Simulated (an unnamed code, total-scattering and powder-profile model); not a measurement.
## What does this PDF say?

The sample is crystalline LiMnNi. Simulated PDF in the usual small-box form: Gaussian pair peaks weighted by bi bj/⟨b⟩² (atomic numbers for X-rays), the baseline −4πρ₀r, resolution damping and a Fourier cut at Qmax. Settings: neutron weights, Uiso Ni 0.0108, Mn 0.009, Li 0.0158 Å², Qmax 40 Å⁻¹, Qdamp 0.006 Å⁻¹, Qbroad 0 Å⁻¹, δ₂ 0 Å², r up to 12.0 Å.

r (Å), G (Å⁻²) and a bar:
```
     0.90      -0.91 #########
     1.10      -1.11 #########
     1.20      -1.21 #########
     1.40      -1.41 #########
     1.50      -1.51 #########
     1.70      -1.71 #########
     1.80      -1.85 #########
     2.00      -3.39 #########
     2.20     -11.20 ########
     2.30     -13.13 ########
     2.50      -4.52 #########
     2.60     -17.11 #######
     2.80     -32.71 #####
     3.00      -7.14 #########
     3.10      -4.77 #########
     3.30     -13.87 ########
     3.40     -22.04 ######
     3.60     -22.14 ######
     3.70     -12.59 ########
     3.90      23.17 #############
     4.10      63.62 ###################
     4.20      46.31 #################
     4.40     -16.66 #######
     4.50     -30.73 #####
     4.70      32.29 ##############
     4.80      70.17 ####################
     5.00      41.01 ################
     5.20       7.19 ###########
     5.30      -6.75 #########
     5.50     -23.22 ######
     5.60     -23.94 ######
     5.80     -19.17 #######
     6.00     -30.38 #####
     6.10     -44.34 ###
     6.30     -55.73 #
     6.40     -30.42 #####
     6.60      45.24 ################
     6.70      21.52 #############
     6.90     -28.61 #####
     7.10       7.73 ###########
     7.20      -1.98 #########
     7.40       2.71 ##########
     7.50      42.41 ################
     7.70      41.38 ################
     7.90     -19.22 #######
     8.00     -32.00 #####
     8.20      -5.33 #########
     8.30       5.02 ##########
     8.50      37.50 ###############
     8.60      74.95 #####################
     8.80      90.57 #######################
     9.00     -30.32 #####
     9.10     -49.68 ##
     9.30     -64.44 
     9.40     -61.33 
     9.60       6.00 ###########
     9.70      20.25 #############
     9.90     -30.72 #####
    10.10     -57.55 #
    10.20     -57.68 #
    10.40     -20.57 #######
    10.50      -5.95 #########
    10.70     -13.82 ########
    10.90      21.65 #############
    11.00      64.62 ###################
    11.20     136.69 ##############################
    11.30      82.26 ######################
    11.50     -35.91 ####
    11.60     -43.42 ###
    11.80     -12.71 ########
```

**Question.** Assign the peaks at low r and give the coordination.

| maximum (Å) | G (Å⁻²) | heaviest pairs near it |
| --- | --- | --- |
| 2.48 | -4.1 | Ni–Ni 2.583 Å, 2 per Ni on average; Ni–Li 2.363 Å, 3 per Ni on average (negative weight) |
| 4.09 | 63.7 | Ni–Ni 4.094 Å, 6 per Ni on average |

Weights bi bj/⟨b⟩² an atom pair: Ni–Ni 43.78, Ni–Mn -15.85, Ni–Li -8.08, Mn–Mn 5.74, Mn–Li 2.92, Li–Li 1.49.

Pairs of Mn and Li with the other elements have negative weight and lower G where they fall. Further pairs under 3.3 Å, not among the heaviest above: Mn–Mn 2.583 Å, 2 per Mn; Li–Li 2.583 Å, 2 per Li; Ni–Mn 2.693 Å, 6 per Ni; Mn–Li 2.693 Å, 6 per Mn.

Below the shortest distance G follows −4πρ₀r with ρ₀ = 0.0800 Å⁻³, a slope of -1.006 Å⁻³. The cut at Qmax adds ripples of period 2π/Qmax = 0.16 Å.

The structure:

Space group P-6m2 (no. 187), a = 4.0936 Å, c = 2.5829 Å.

| site | atom | x | y | z |
| --- | --- | --- | --- | --- |
| 1e | Ni | 2/3 | 1/3 | 0 |
| 1d | Mn | 1/3 | 2/3 | 1/2 |
| 1a | Li | 0 | 0 | 0 |

A made-up structure: cell and coordinates come from a PBE relaxation of a made-up starting structure.

Run time: 24 s on 4 threads of Arm Neoverse V2, shared host (unnamed code, cell relaxation, PBE, spin-polarised, LiMnNi, 3 atoms, k-mesh 8×8×10, cutoff 420 eV).

[Logs are printed without paths, hosts, clocks, repeated set-up lines and the standing remarks that a program may print on its own settings, such as how far it seeks lower states.]

[A formula made up here can match a known compound.]
